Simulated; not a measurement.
# CeO2/CaF2: short-period superlattices, part 3 of 3

How do the layer thicknesses change the gap of CeO2/CaF2? The crystals are CeO2 fluorite(111) and CaF2 fluorite(111), on a common net of side 3.878 Å (+0.4 % and -0.5 % against typed lattice constants near PBE's). Layer spacings come from each crystal relaxed along the normal on that net, and the joins take bond lengths estimated from both crystals. The stacks are then relaxed. The first steps treat the bulk crystals alone.

PBE DFT, plane waves, PAW files (the session's first sound run).

So far. Step 13 (Band edges of the superlattice, atomic layers of each …): Between step 7 and this run (24 atoms and atomic layers of each crystal 12×12) the value for the gap on the k-mesh moves from 2.09 eV to 1.94 eV.

**14. Minibands and complex bands along the stacking, atomic layers of each crystal 12×12 (continued)**

Lower lead, k parallel (0, 0); values up to 0.7107 1/Å, a degenerate pair printed once or twice; energies at which all values exceed this have no row. The Im kz of the slowest decaying states by energy, zero at the highest filled level on the SCF mesh:

| energy (eV) | decay 1 (Å⁻¹) | decay 2 (Å⁻¹) | decay 3 (Å⁻¹) | decay 4 (Å⁻¹) |
| --- | --- | --- | --- | --- |
| -1.5000 | 0.169 | 0.581 | 0.610 | - |
| -1.2200 | 0.229 | 0.559 | 0.609 | - |
| -1.0100 | 0.110 | 0.461 | 0.543 | 0.608 |
| -0.7300 | 0.250 | 0.500 | 0.500 | 0.563 |
| -0.5200 | 0.339 | 0.492 | 0.594 | - |
| -0.2400 | 0.427 | 0.617 | 0.639 | 0.639 |
| -0.0300 | 0.462 | 0.631 | - | - |
| 0.2500 | 0.494 | 0.644 | - | - |
| 0.5300 | 0.516 | 0.654 | - | - |
| 0.7400 | 0.526 | 0.660 | - | - |
| 1.0200 | 0.531 | 0.668 | - | - |
| 1.2300 | 0.526 | 0.676 | - | - |
| 1.5100 | 0.497 | 0.696 | - | - |
| 1.7200 | 0.447 | 0.680 | - | - |
| 2.0000 | 0.276 | 0.697 | - | - |
| 2.2800 | 0.316 | - | - | - |
| 2.4900 | 0.349 | 0.421 | 0.703 | 0.703 |
| 2.7700 | 0.163 | 0.465 | 0.511 | - |
| 2.9800 | 0.378 | 0.571 | 0.641 | - |
| 3.2600 | 0.416 | 0.627 | 0.698 | - |

At +0.95 eV, the grid energy nearest the filling level (the middle of the gap on the SCF mesh), the slowest state at the listed wavevectors decays with κ = 0.531 Å⁻¹, its amplitude falling by e over 1.9 Å.

**15. A repeat with changed settings: scf.algorithm = "density_mixing"**

This step: PBE DFT, plane waves, PAW files; complex bands by layer matching along the plane's normal; changed: scf.algorithm = "density_mixing".

This run repeats an earlier one, its twin (the minibands run), with one setting changed (scf.algorithm; files written aside). It is meant to test whether the numerical route changes the result or only the time.

input.yaml reads:

```yaml
crystal:
  lattice:
    - [3.878, 0.0, 0.0]
    - [-1.939, 3.3584465159, 0.0]
    - [-1.939, 1.119482172, 25.3561839147]
  atoms:
    - { symbol: O, position: [0.0004468715, -0.0004468715, 0.0013412215] }
    - { symbol: Ce, position: [0.3439523896, 0.6560476104, 0.0318574764] }
    - { symbol: O, position: [0.6875720632, 0.3124279368, 0.0627164997] }
    - { symbol: O, position: [0.374690304, 0.625309696, 0.1240711058] }
    - { symbol: Ce, position: [0.7183446102, 0.2816553898, 0.1550339413] }
    - { symbol: O, position: [0.0619460357, -0.0619460357, 0.1858381109] }
    - { symbol: O, position: [0.749232365, 0.250767635, 0.2476970912] }
    - { symbol: Ce, position: [0.0928337905, -0.0928337905, 0.2785012608] }
    - { symbol: O, position: [0.4364880967, 0.5635119033, 0.3094640963] }
    - { symbol: O, position: [0.1236063375, -0.1236063375, 0.3708187024] }
    - { symbol: Ce, position: [0.4672260111, 0.5327739889, 0.4016777257] }
    - { symbol: O, position: [0.8107315291, 0.1892684709, 0.4321939806] }
    - { symbol: F, position: [0.4996525283, 0.5003474717, 0.4989574924] }
    - { symbol: Ca, position: [0.8428940815, 0.1571059185, 0.5286821959] }
    - { symbol: F, position: [0.1866569862, -0.1866569862, 0.5599709751] }
    - { symbol: F, position: [0.8742994325, 0.1257005675, 0.6228981592] }
    - { symbol: Ca, position: [0.2180484268, -0.2180484268, 0.6541452405] }
    - { symbol: F, position: [0.5618161559, 0.4381838441, 0.6854485222] }
    - { symbol: F, position: [0.2493622448, -0.2493622448, 0.7480866799] }
    - { symbol: Ca, position: [0.5931299739, 0.4068700261, 0.7793899616] }
    - { symbol: F, position: [0.9368789682, 0.0631210318, 0.8106370429] }
    - { symbol: F, position: [0.6245214145, 0.3754785855, 0.873564227] }
    - { symbol: Ca, position: [0.9682843192, 0.0317156808, 0.9048530062] }
    - { symbol: F, position: [0.3115258724, -0.3115258724, 0.9345777097] }
kpoints:
  mp_grid: { grid: [8, 8, 2] }
scf:
  occupations: { method: fixed }
  max_iter: 120
  algorithm: density_mixing
hamiltonian:
  xc: pbe
output:
  eigenvalues: true
  transmission:
    leads: [[0, 0]]
    kpoints: [[0.0, 0.0], [-0.5, 0.0]]
    e_range: [-1.5, 3.44]
    de: 0.07
```

Launch:

```console
> dft run input.yaml --threads 4 --pin off --max-ram 10240MiB --backend cpu --events-out ev --progress --plain --runs-dir out
```

The job ended after 40 s (4 threads of Intel Xeon Platinum 8488C (Sapphire Rapids), shared host; peak memory 1.8 GiB).

Lower lead, k parallel (0, 0); values up to 0.7107 1/Å, a degenerate pair printed once or twice; energies at which all values exceed this have no row. Table of Im kz of the slowest decaying states by energy, zero at the highest filled level on the SCF mesh:

| energy (eV) | decay 1 (Å⁻¹) | decay 2 (Å⁻¹) | decay 3 (Å⁻¹) | decay 4 (Å⁻¹) |
| --- | --- | --- | --- | --- |
| -1.50 | 0.169 | 0.581 | 0.610 | - |
| -1.29 | 0.232 | 0.576 | 0.605 | - |
| -1.08 | 0.210 | 0.476 | 0.510 | 0.610 |
| -0.94 | 0.194 | 0.511 | 0.555 | 0.602 |
| -0.73 | 0.250 | 0.500 | 0.500 | 0.563 |
| -0.52 | 0.339 | 0.492 | 0.594 | - |
| -0.31 | 0.411 | 0.584 | 0.612 | - |
| -0.10 | 0.452 | 0.627 | - | - |
| -0.03 | 0.462 | 0.631 | - | - |
| 0.04 | 0.471 | 0.635 | - | - |
| 0.25 | 0.494 | 0.644 | - | - |
| 0.46 | 0.511 | 0.652 | - | - |
| 0.67 | 0.523 | 0.658 | - | - |
| 0.88 | 0.530 | 0.664 | - | - |
| 1.02 | 0.531 | 0.668 | - | - |
| 1.23 | 0.526 | 0.676 | - | - |
| 1.44 | 0.507 | 0.690 | - | - |
| 1.65 | 0.468 | 0.680 | - | - |
| 1.86 | 0.388 | 0.686 | - | - |
| 2.00 | 0.276 | 0.697 | - | - |
| 2.21 | 0.301 | 0.579 | - | - |
| 2.42 | 0.305 | 0.542 | - | - |
| 2.63 | 0.303 | 0.376 | 0.626 | 0.626 |
| 2.84 | 0.320 | 0.518 | 0.554 | - |
| 2.98 | 0.378 | 0.571 | 0.641 | - |
| 3.19 | 0.410 | 0.616 | 0.688 | - |
| 3.40 | 0.422 | 0.649 | - | - |

Lower lead, k parallel (-0.5, 0); values up to 0.7107 1/Å, a degenerate pair printed once or twice; energies at which all values exceed this have no row. Table of Im kz of the slowest decaying states by energy, zero at the highest filled level on the SCF mesh:

| energy (eV) | decay 1 (Å⁻¹) | decay 2 (Å⁻¹) | decay 3 (Å⁻¹) | decay 4 (Å⁻¹) |
| --- | --- | --- | --- | --- |
| -1.50 | 0.264 | 0.309 | 0.390 | 0.628 |
| -1.29 | 0.216 | 0.428 | 0.483 | 0.580 |
| -1.15 | 0.277 | 0.428 | 0.505 | 0.513 |
| -0.94 | 0.356 | 0.522 | 0.588 | - |
| -0.73 | 0.334 | 0.535 | 0.630 | - |
| -0.59 | 0.243 | 0.415 | 0.558 | 0.643 |
| -0.38 | 0.327 | 0.472 | 0.640 | - |
| -0.24 | 0.421 | 0.458 | 0.601 | 0.668 |
| -0.03 | 0.546 | 0.655 | - | - |
| 0.18 | 0.591 | 0.690 | - | - |
| 0.32 | 0.614 | 0.703 | - | - |
| 0.53 | 0.647 | 0.709 | - | - |
| 0.74 | 0.661 | 0.697 | - | - |
| 0.88 | 0.669 | 0.707 | - | - |
| 1.09 | 0.682 | - | - | - |
| 1.30 | 0.696 | - | - | - |
| 1.44 | 0.708 | - | - | - |
| 1.93 | 0.456 | 0.671 | 0.686 | - |
| 2.14 | 0.390 | 0.573 | 0.642 | - |
| 2.28 | 0.448 | 0.554 | 0.622 | - |
| 2.49 | 0.418 | 0.495 | 0.661 | 0.709 |
| 2.63 | 0.460 | 0.524 | 0.656 | 0.705 |
| 2.84 | 0.473 | 0.588 | - | - |
| 3.05 | 0.463 | 0.572 | - | - |
| 3.19 | 0.570 | 0.590 | - | - |
| 3.40 | 0.579 | 0.627 | - | - |

The energy agrees with the twin's within 2e-6 eV and the result to the printed digits, after as many cycles: the change makes no difference here.

**16. Results**

```yaml
gap_3_9_layers: 2.07 eV
gap_3_12_layers: 2.07 eV
gap_12_12_layers: 1.94 eV
least_decay_at_plus_1p02_ev_listed_points_3_9_layers: 0.59 Å⁻¹
least_decay_at_plus_1p02_ev_listed_points_3_12_layers: 0.599 Å⁻¹
least_decay_at_plus_0p95_ev_listed_points_12_12_layers: 0.531 Å⁻¹
```

What this shows: The gap is smallest for 12+12 layers and largest for 3+9, a spread of 0.14 eV (1.94 to 2.07 eV). Both layers differ between these two. Thickening the second crystal alone, from 9 to 12 planes, takes the gap from 2.07 to 2.07 eV. A semilocal functional narrows gaps.

[Logs are printed without paths, hosts, clocks, repeated set-up lines and the standing remarks that a program may print on its own settings, such as how far it seeks lower states.]

[Hosts, paths, dates, database ids (printed as entryN), source tags and the programs' standing remarks are cut or masked in the printed files.]
